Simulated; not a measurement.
# 1 ML Cr on Cu(001), 1 substrate layers: which magnetic order is lowest

Wanted: the moments of 1 ML Cr on Cu(001), 1 substrate layers and the energy of each order that was tried.

Main program and level: unnamed code; PBE; plane-wave spin-polarised DFT, collinear, PAW, self-consistent single point; PAW set soft_1.

**1. Starting point**

The cell holds 2 atoms: 1 Cu and 1 Cr. Cell: a = 2.556 Å, b = 2.556 Å, c = 15.810 Å, α = 90.0°, β = 90.0°, γ = 90.0°. pseudomorphic film on the measured substrate lattice, hard-sphere layer spacings, unrelaxed, 14 A of vacuum. Vacuum lies along c.

Structure file:

```cif
data_structure
_symmetry_space_group_name_H-M 'P 1'
_symmetry_Int_Tables_number 1
_cell_length_a 2.5562
_cell_length_b 2.5562
_cell_length_c 15.8102
_cell_angle_alpha 90.000
_cell_angle_beta 90.000
_cell_angle_gamma 90.000
_cell_volume 103.31
loop_
_atom_site_label
_atom_site_type_symbol
_atom_site_fract_x
_atom_site_fract_y
_atom_site_fract_z
_atom_site_occupancy
Cu1 Cu 0.00000 0.00000 0.44275 1
Cr2 Cr 0.50000 0.50000 0.55725 1
```

**2. Order 1, typed as ferro +**

The density is converged from the given moments; the state reached depends on that start.

All moments start parallel, the simplest order.

Input file input.yaml:

```yaml
crystal:
  lattice:
    - [2.556191, 0.0, 0.0]
    - [0.0, 2.556191, 0.0]
    - [0.0, 0.0, 15.810192]
  atoms:
    - { symbol: Cu, position: [0.0, 0.0, 0.442752] }
    - { symbol: Cr, position: [0.5, 0.5, 0.557248], spin: 2.5 }
magnetization:
  spin_polarized: true
kpoints:
  mp_grid: { grid: [14, 14, 1] }
hamiltonian:
  xc: pbe
  pseudopotentials: { kind: paw, paw: { folder: soft_1 } }
scf:
  occupations: { method: fermi_dirac, width: 0.15 }
  lower_state_search: "off"
checkpoint:
  write: ground.run
  compress: false
  write_wavefunctions: false
  write_every: 100000
```

The run is started by

```bash
> dft run input.yaml --threads 4 --pin off --max-ram 8192MiB --backend cpu --events-out ev --progress --plain --runs-dir out
```

Numbers of over 12 decimals in the logs are rounded to 6 here.

Output:

```text
band count auto-derived: 23 (N_el = 33.0; filled up to band 17; 22 by the electrons, moments and atoms)
Engine: dft, aarch64-unknown-linux-gnu
Pseudopotentials: kind: paw
Pseudopotential: Cu, paw, valence charge 19, recommended cutoff 420 eV (normal), soft_1/Cu.paw
Pseudopotential: Cr, paw, valence charge 14, recommended cutoff 420 eV (normal), soft_1/Cr.paw
Functional definition: PBE
  parameter kappa = 0.804
  parameter beta = 0.066725
  exchange = pbe_x(kappa = kappa, mu = beta*pi^2/3)
  correlation = pbe_c(beta = beta)
Crystal: 2 atoms, lattice volume = 103.306 Å³
Basis set: ecut = 420 eV, 2025 PW (Γ)
Bands: 23, of which v1, the nominal top of the filled ones, is band 17 counted from 1 (16 counted from 0)
Symmetry: 8 space group operations
Space group: P4mm (ITA 99), of the structure as read, at distance tolerance 4.7e-5 Å
Magnetic group: BNS 99.163 (UNI 823), of the structure as read, at distance tolerance 4.7e-5 Å
k-points: 36 of 196
Non-local potential: Cu, projectors of the file, l = 0: 3, l = 1: 2, l = 2: 3, l = 3: 1
Non-local potential: Cr, projectors of the file, l = 0: 3, l = 1: 2, l = 2: 3, l = 3: 1
PAW form: soft (Blöchl's): semilocal exchange-correlation on the pseudo side does not see the compensation charge
PAW one-centre angular grid: Cu, 590 points (default); XC on 64 Gauss nodes
PAW one-centre angular grid: Cr, 590 points (default); XC on 64 Gauss nodes
Initial density: superposition of atomic densities (neutral atoms: chi_scale 0, normalization atom)
Starting moments: Σ|m| = 2.5 μB on 1 of 2 sites
Initial wavefunctions: pseudopotential atomic-orbital guess
Functional: x = pbe(κ = 0.804, μ = 0.219515), c = pbe(β = 0.066725)
SCF iter   1: F=—  HF=-10002.286693 eV  |F-HF|=—  |Δ(HF+E_count)|=         —  Δρ=7.64e-2 (↑7.64e-2 ↓6.42e-2)  dr2=1.23e1  dr2_m=1.13e0  M=1.827 μB ∫|m|=1.862 μB  β_m=0.30  ethr=3.10e-3  ⟨swp⟩=7.2  Hψ=8347  notcnv=0
preconditioner: auto → LDOS  [metal: Δε(μ)=0.006 eV  Ē_g=6.007 eV  σ=0.150 eV  W_gap=0.01  n_scr=10 (ndim 8)  ℏωp=15.1 eV  f_vac=0.646  D(μ)=3.53/eV (n_scr^D=16)]
spin=Collinear: LDOS preconditioning applied to the charge; magnetization (m = ρ↑ − ρ↓) channel mixes plain (no charge-response kernel on spin).
SCF iter   2: F=—  HF=-10000.534358 eV  |F-HF|=—  |Δ(HF+E_count)|=    1.75e0  Δρ=2.63e-2 (↑2.63e-2 ↓2.53e-2)  dr2=2.66e0  dr2_m=3.22e-1  M=1.984 μB ∫|m|=2.012 μB  β_m=0.30  ethr=3.10e-3  ⟨swp⟩=3.3  Hψ=4322  notcnv=0
SCF iter   3: F=—  HF=-10000.389317 eV  |F-HF|=—  |Δ(HF+E_count)|=   1.45e-1  Δρ=2.40e-2 (↑1.73e-2 ↓2.40e-2)  dr2=2.22e0  dr2_m=1.24e-1  M=2.031 μB ∫|m|=2.063 μB  β_m=0.30  ethr=3.10e-3  ⟨swp⟩=2.1  Hψ=2560  notcnv=0  defer=1
SCF iter   4: F=—  HF=-10000.375393 eV  |F-HF|=—  |Δ(HF+E_count)|=   1.39e-2  Δρ=1.89e-2 (↑1.23e-2 ↓1.89e-2)  dr2=1.47e0  dr2_m=5.90e-2  M=2.037 μB ∫|m|=2.071 μB  β_m=0.30  ethr=3.10e-3  ⟨swp⟩=1.5  Hψ=1745  notcnv=0  defer=1
SCF iter   5: F=—  HF=-10000.407505 eV  |F-HF|=—  |Δ(HF+E_count)|=   3.21e-2  Δρ=7.93e-3 (↑7.06e-3 ↓7.93e-3)  dr2=3.48e-2  dr2_m=4.52e-2  M=1.989 μB ∫|m|=2.023 μB  β_m=0.30  ethr=3.10e-3  ⟨swp⟩=2.1  Hψ=2161  notcnv=0  defer=3
SCF iter   6: F=—  HF=-10000.427177 eV  |F-HF|=—  |Δ(HF+E_count)|=   1.97e-2  Δρ=6.42e-3 (↑6.14e-3 ↓6.42e-3)  dr2=1.10e-2  dr2_m=3.40e-2  M=1.956 μB ∫|m|=1.993 μB  β_m=0.30  ethr=1.05e-4  ⟨swp⟩=2.0  Hψ=2581  notcnv=0  defer=3
SCF iter   7: F=—  HF=-10000.448098 eV  |F-HF|=—  |Δ(HF+E_count)|=   2.09e-2  Δρ=5.47e-3 (↑5.47e-3 ↓5.28e-3)  dr2=3.32e-4  dr2_m=2.72e-2  M=1.923 μB ∫|m|=1.960 μB  β_m=0.30  ethr=3.32e-5  ⟨swp⟩=2.2  Hψ=2794  notcnv=0  defer=3
SCF iter   8: F=—  HF=-10000.454504 eV  |F-HF|=—  |Δ(HF+E_count)|=   6.41e-3  Δρ=4.95e-3 (↑4.95e-3 ↓4.57e-3)  dr2=2.11e-4  dr2_m=2.14e-2  M=1.893 μB ∫|m|=1.932 μB  β_m=0.30  ethr=1.01e-6  ⟨swp⟩=2.5  Hψ=3062  notcnv=0  defer=3
SCF iter   9: F=—  HF=-10000.458606 eV  |F-HF|=—  |Δ(HF+E_count)|=   4.10e-3  Δρ=4.22e-3 (↑4.22e-3 ↓4.10e-3)  dr2=5.90e-5  dr2_m=1.64e-2  M=1.867 μB ∫|m|=1.907 μB  β_m=0.30  ethr=6.40e-7  ⟨swp⟩=2.3  Hψ=3035  notcnv=0  defer=3
SCF iter  10: F=—  HF=-10000.461070 eV  |F-HF|=—  |Δ(HF+E_count)|=   2.46e-3  Δρ=4.07e-3 (↑4.07e-3 ↓3.63e-3)  dr2=2.81e-4  dr2_m=1.40e-2  M=1.838 μB ∫|m|=1.879 μB  β_m=0.30  ethr=1.79e-7  ⟨swp⟩=2.8  Hψ=3002  notcnv=0  defer=3
[...]
spin-set hold was let go at iteration 30 (at or past its limit, not by a criterion on the site moments or on the charge that they waited for): the magnetisation degrees of freedom join the quasi-Newton model from the next iteration; the mixer history was flushed
[...]
SCF iter  44: F=—  HF=-10000.515504 eV  |F-HF|=—  |Δ(HF+E_count)|=   6.82e-5  Δρ=5.73e-5 (↑5.73e-5 ↓4.98e-5)  dr2=6.17e-6  dr2_m=4.82e-7  M=0.006 μB ∫|m|=0.007 μB  β_m=0.58  ethr=2.61e-8  ⟨swp⟩=3.0  Hψ=3557  notcnv=0  defer=4
SCF iter  45: F=—  HF=-10000.515505 eV  |F-HF|=—  |Δ(HF+E_count)|=   7.10e-7  Δρ=6.08e-5 (↑6.08e-5 ↓2.32e-5)  dr2=4.00e-6  dr2_m=1.18e-6  M=0.008 μB ∫|m|=0.009 μB  β_m=0.53  ethr=1.87e-8  ⟨swp⟩=2.1  Hψ=2318  notcnv=0  defer=4
SCF iter  46: F=—  HF=-10000.515510 eV  |F-HF|=—  |Δ(HF+E_count)|=   4.90e-6  Δρ=2.05e-5 (↑2.05e-5 ↓1.12e-5)  dr2=9.21e-7  dr2_m=4.15e-8  M=-0.001 μB ∫|m|=0.001 μB  β_m=0.69  ethr=1.21e-8  ⟨swp⟩=2.2  Hψ=2755  notcnv=0  defer=4
iter 47 did not close the SCF: its close was put off for a magnetic moment that had not settled (scf_convergence_deferred on its scf_iter line)
SCF iter  47: F=-10000.515510 eV  HF=-10000.515510 eV  |F-HF|=6.07e-8  |Δ(HF+E_count)|=   1.35e-7  Δρ=6.82e-6 (↑6.82e-6 ↓3.67e-6)  dr2=9.69e-8  dr2_m=6.82e-9  M=-0.000 μB ∫|m|=0.000 μB  β_m=0.69  ethr=3.03e-10  ⟨swp⟩=2.0  Hψ=4319  notcnv=0
iter 48 did not close the SCF: its close was put off for a magnetic moment that had not settled (scf_convergence_deferred on its scf_iter line)
SCF iter  48: F=-10000.515510 eV  HF=-10000.515510 eV  |F-HF|=1.65e-9  |Δ(HF+E_count)|=   1.63e-8  Δρ=1.61e-6 (↑1.56e-6 ↓1.61e-6)  dr2=6.29e-9  dr2_m=1.09e-9  M=0.000 μB ∫|m|=0.000 μB  β_m=0.84  ethr=2.94e-10  ⟨swp⟩=1.2  Hψ=4233  notcnv=0
iter 49 did not close the SCF: its close was put off for a magnetic moment that had not settled (scf_convergence_deferred on its scf_iter line)
SCF iter  49: F=-10000.515510 eV  HF=-10000.515510 eV  |F-HF|=3.06e-10  |Δ(HF+E_count)|=   6.20e-9  Δρ=3.98e-7 (↑3.98e-7 ↓3.05e-7)  dr2=2.83e-10  dr2_m=8.18e-11  M=0.000 μB ∫|m|=0.000 μB  β_m=0.83  ethr=1.91e-11  ⟨swp⟩=1.2  Hψ=4548  notcnv=0
SCF iter  50: F=-10000.515510 eV  HF=-10000.515510 eV  |F-HF|=1.67e-10  |Δ(HF+E_count)|=  7.11e-10  Δρ=1.41e-7 (↑1.34e-7 ↓1.41e-7)  dr2=3.14e-11  dr2_m=1.36e-11  M=0.000 μB ∫|m|=0.000 μB  ethr=1.00e-12  ⟨swp⟩=1.0  Hψ=4909  notcnv=0
WARN: the starting moments were not kept: the SCF closed with an absolute magnetisation of 2.4e-5 μB, where they sum to 2.5 μB in size (1 site). That is at most 0.1 of that sum. Measured as dr2_m measures the in/out step, that magnetisation stands 3.6e-10 eV from none, at or under the dr2_threshold of 1.0e-7 eV: it is no larger than a step whose dr2_m would equal this threshold. The system may hold no moment; this SC [...]
SCF 1 converged in 50 iterations: F = -10000.515510 eV  dr2 = 3.14e-11
  greatest PAW one-centre occupation: 1.000 electrons in one spin orbital (limit 2), on the Cr atom at site 1 (counted from 0), in its partial waves of l = 0
SCF converged after 50 iterations
Magnetization: 0.0000 μB (16.5000 up, 16.5000 down)
Absolute magnetization: 0.0000 μB (∫|ρ↑−ρ↓|, with the PAW one-centre terms)
Spin contamination: 0.0000 ħ² per cell (⟨S²⟩ above its minimum at these occupations)
Per-site moments (μB) at R_I (Å): [(9.175621175645579e-7, 1.0544287875), (1.6267659908905866e-5, 1.0544287875)]
Free energy (F): -10000.515510 eV
Harris-Foulkes:  -10000.515510 eV  (|F-HF|=1.67e-10)
Internal energy: -10000.313287 eV  (E = F + TS)
E sigma→0 (E₀):  -10000.414399 eV
Entropy (-TS):   -0.202223 eV (-101.111 meV/atom)
Fermi energy:    0.595839 eV
--- Per-component energies (eV) ---
  E_band       = -1064.862003
  E_kinetic    = 560.458905
  E_local      = -30808.380631  (includes V_loc(G=0)·N_el)
  E_nonlocal   = 935.676534
  E_hartree    = 14747.719814
  E_xc         = -181.161879
  E_vxc        = -231.470608  (∫ρ·V_xc dr)
  E_paw        = -3036.498706  (= ΣΔE_a)
  E_vpaw       = -1016.587136  (= ΣTr[D̂ρ^β])
  E_aug_tail   = 0.001786  (compensation charges beyond the density's cutoff)
  E_ewald      = 7781.870890
  E_smearing   = -0.202223  (= −TS)
  E_closure    = -0.000000  (closes the sum)
  Σ components = -10000.515510   (vs F -10000.515510, Δ=0.00e0)
```

Wall time 19 s (4 threads of Arm Neoverse V2, shared host); peak memory 0.46 GiB.

The site moment vanishes on all atoms.

The run ends non-magnetic by the rule used here (no moment over 0.15 μB; the largest is 0.000).

**3. Run 2 (antiferro q=(1/2,1/2,0) +−)**

Wavevectors q are in fractions of the reciprocal vectors of the first cell as typed.

Opposed moments come next; the k mesh has the same density, so that energies compare.

This order needs a doubled cell of 4 atoms.

input.yaml, the sections that differ from step 2:

```yaml
crystal:
  lattice:
    - [5.112382, 0.0, 0.0]
    - [2.556191, 2.556191, 0.0]
    - [0.0, 0.0, 15.810192]
  atoms:
    - { symbol: Cu, position: [0.0, 0.0, 0.442752] }
    - { symbol: Cu, position: [0.5, 0.0, 0.442752] }
    - { symbol: Cr, position: [0.0, 0.5, 0.557248], spin: 2.5 }
    - { symbol: Cr, position: [0.5, 0.5, 0.557248], spin: -2.5 }
kpoints:
  mp_grid: { grid: [7, 14, 1] }
# magnetization, hamiltonian, scf, checkpoint: as in step 2
```

Output:

```text
[...]
Crystal: 4 atoms, lattice volume = 206.611 Å³
Basis set: ecut = 420 eV, 3997 PW (Γ)
Bands: 44, of which v1, the nominal top of the filled ones, is band 33 counted from 1 (32 counted from 0)
Symmetry: 8 space group operations
[...]
k-points: 20 of 98
[...]
Starting moments: Σ|m| = 5 μB on 2 of 4 sites
Starting magnetic order: antiferromagnet; a translation exchanges its spin sublattices: spin-degenerate at every k-point
[...]
SCF iter   1: F=—  HF=-20005.379050 eV  |F-HF|=—  |Δ(HF+E_count)|=         —  Δρ=6.19e-2 (↑6.19e-2 ↓6.19e-2)  dr2=2.31e1  dr2_m=6.91e-1  M=0.000 μB ∫|m|=4.505 μB  β_m=0.30  ethr=3.10e-3  ⟨swp⟩=9.1  Hψ=4233  notcnv=0
[...]
SCF iter   6: F=—  HF=-20001.942713 eV  |F-HF|=—  |Δ(HF+E_count)|=   6.22e-2  Δρ=1.52e-3 (↑1.52e-3 ↓1.52e-3)  dr2=4.81e-3  dr2_m=2.86e-3  M=0.000 μB ∫|m|=6.306 μB  β_m=0.30  ethr=1.66e-5  ⟨swp⟩=2.5  Hψ=1518  notcnv=0
[...]
spin-set hold released at iteration 6 (site moments contracting): the magnetisation degrees of freedom join the quasi-Newton model from the next iteration; the mixer history was flushed
SCF iter   7: F=—  HF=-20001.970068 eV  |F-HF|=—  |Δ(HF+E_count)|=   2.74e-2  Δρ=1.48e-3 (↑1.48e-3 ↓1.48e-3)  dr2=1.91e-3  dr2_m=3.63e-3  M=0.000 μB ∫|m|=6.339 μB  β_m=0.65  ethr=7.28e-6  ⟨swp⟩=2.1  Hψ=1316  notcnv=0
[...]
SCF iter  14: F=-20002.001470 eV  HF=-20002.001470 eV  |F-HF|=2.90e-9  |Δ(HF+E_count)|=   1.62e-6  Δρ=1.62e-6 (↑1.62e-6 ↓1.62e-6)  dr2=1.23e-8  dr2_m=4.03e-9  M=0.000 μB ∫|m|=6.488 μB  ethr=1.52e-10  ⟨swp⟩=3.0  Hψ=1907  notcnv=0
SCF 1 converged in 14 iterations: F = -20002.001470 eV  dr2 = 1.23e-8
[...]
SCF converged after 14 iterations
Magnetization: 0.0000 μB (33.0000 up, 33.0000 down)
Absolute magnetization: 6.5319 μB (∫|ρ↑−ρ↓|, with the PAW one-centre terms)
[...]
Per-site moments (μB) at R_I (Å): [(1.021870805189121e-16, 1.0544287875), (-1.661029006815316e-16, 1.0544287875), (2.914463, 1.0544287875), (-2.914463, 1.0544287875)]
Free energy (F): -20002.001470 eV
[...]
Internal energy: -20001.825263 eV  (E = F + TS)
E sigma→0 (E₀):  -20001.913367 eV
Entropy (-TS):   -0.176207 eV (-44.052 meV/atom)
Fermi energy:    0.773145 eV
[...]
```

Elapsed: 4.8 s, on 4 threads; peak memory 0.58 GiB.

Site moment by atom:

```csv
atom,site moment (μB)
Cu1,0.00
Cu2,0.00
Cr3,2.91
Cr4,-2.91
```

The run ends antiferromagnetic, with moments up to 2.91 μB, 243 meV an atom below the first run in free energy.

**4. Run 3 (antiferro q=(0,1/2,0) +−)**

The density is converged from the given moments; the state reached depends on that start.

The cell is doubled to 4 atoms to hold this order.

This run holds the same structure in another cell (a 5.112 → 2.556 Å, b 3.615 → 5.112 Å, γ 45.0 → 90.0°).

input.yaml, the sections that differ from step 3:

```yaml
crystal:
  lattice:
    - [2.556191, 0.0, 0.0]
    - [0.0, 5.112382, 0.0]
    - [0.0, 0.0, 15.810192]
  atoms:
    - { symbol: Cu, position: [0.0, 0.0, 0.442752] }
    - { symbol: Cu, position: [0.0, 0.5, 0.442752] }
    - { symbol: Cr, position: [0.5, 0.25, 0.557248], spin: 2.5 }
    - { symbol: Cr, position: [0.5, 0.75, 0.557248], spin: -2.5 }
kpoints:
  mp_grid: { grid: [14, 7, 1] }
# magnetization, hamiltonian, scf, checkpoint: as in step 3
```

Output:

```text
[...]
Crystal: 4 atoms, lattice volume = 206.611 Å³
Basis set: ecut = 420 eV, 4041 PW (Γ)
Bands: 44, of which v1, the nominal top of the filled ones, is band 33 counted from 1 (32 counted from 0)
Symmetry: 4 space group operations
[...]
k-points: 32 of 98
[...]
Starting moments: Σ|m| = 5 μB on 2 of 4 sites
[...]
Per-site moments (μB) at R_I (Å): [(2.803714835410076e-17, 1.0544287875), (-1.6966464337573848e-16, 1.0544287875), (2.662259, 1.0544287875), (-2.662259, 1.0544287875)]
Free energy (F): -20001.554636 eV
[...]
Internal energy: -20001.260436 eV  (E = F + TS)
E sigma→0 (E₀):  -20001.407536 eV
Entropy (-TS):   -0.294200 eV (-73.550 meV/atom)
Fermi energy:    0.752798 eV
[...]
[key lines of the parts left out:]
SCF converged after 17 iterations
Magnetization: 0.0000 μB (33.0000 up, 33.0000 down)
```

It took 8.6 s on 4 threads; peak memory 0.66 GiB; 33 s of CPU time.

Site moment by atom:

```
atom  site moment (μB)
 Cu1              0.00
 Cu2              0.00
 Cr3              2.66
 Cr4             -2.66
```

The run ends antiferromagnetic, with moments up to 2.66 μB, 131 meV an atom below the first run in free energy.

**5. Energies of the orders**

Lowest of the starts tried; no proof of the ground state; «order kept» is no where a typed moment turned over or fell under 0.15 μB. Ranking, by row:

```csv
typed order,final state,order kept,energy over the lowest (meV an atom),energy (meV a magnetic atom),largest moment (μB),net moment (μB a cell),atoms
"antiferro q=(1/2,1/2,0) +-",antiferromagnetic,yes,0,0,2.914,0,4
"antiferro q=(0,1/2,0) +-",antiferromagnetic,yes,111.7,223.4,2.662,0,4
ferro +,non-magnetic,no,242.6,485.2,0,0,2
```

**6. Summary of results**

```yaml
lowest_state_found: antiferromagnetic (typed antiferro q=(1/2,1/2,0) +−)
largest_site_moment_in_that_state: 2.91 μB
net_moment_a_cell_in_that_state: 0 μB
next_state: antiferromagnetic, 223 meV a magnetic atom higher
```

**Reading.** Of the runs that finished, the antiferromagnetic state from the start «antiferro q=(1/2,1/2,0) +−» lies lowest, with moments up to 2.91 μB, 223 meV a magnetic atom below the next, another antiferromagnetic state. 1 of 3 starts lost or turned typed moments, so their energies belong to the state reached, not the one typed.

To bear in mind: Only free energies at a smearing of 0.15 eV are compared; with states at the Fermi level the differences shift at zero width. Only 3 distinct end states were reached, which is no proof of the ground state: further patterns and wavevectors are not in the ranking. The program's own search for lower states was off in the run that this rests on.

[Logs and program files are shortened in this print: banners, set-up blocks, solver, clock and traceback lines can be left out without a mark of their own.]

[Logs are printed without paths, hosts, clocks, repeated set-up lines and the standing remarks that a program may print on its own settings, such as how far it seeks lower states.]

[Hosts, paths, dates, database ids (printed as entryN), source tags and the programs' standing remarks are cut or masked in the printed files.]

[Where a cell is said to come from a database of computed structures, the database is the Materials Project.]
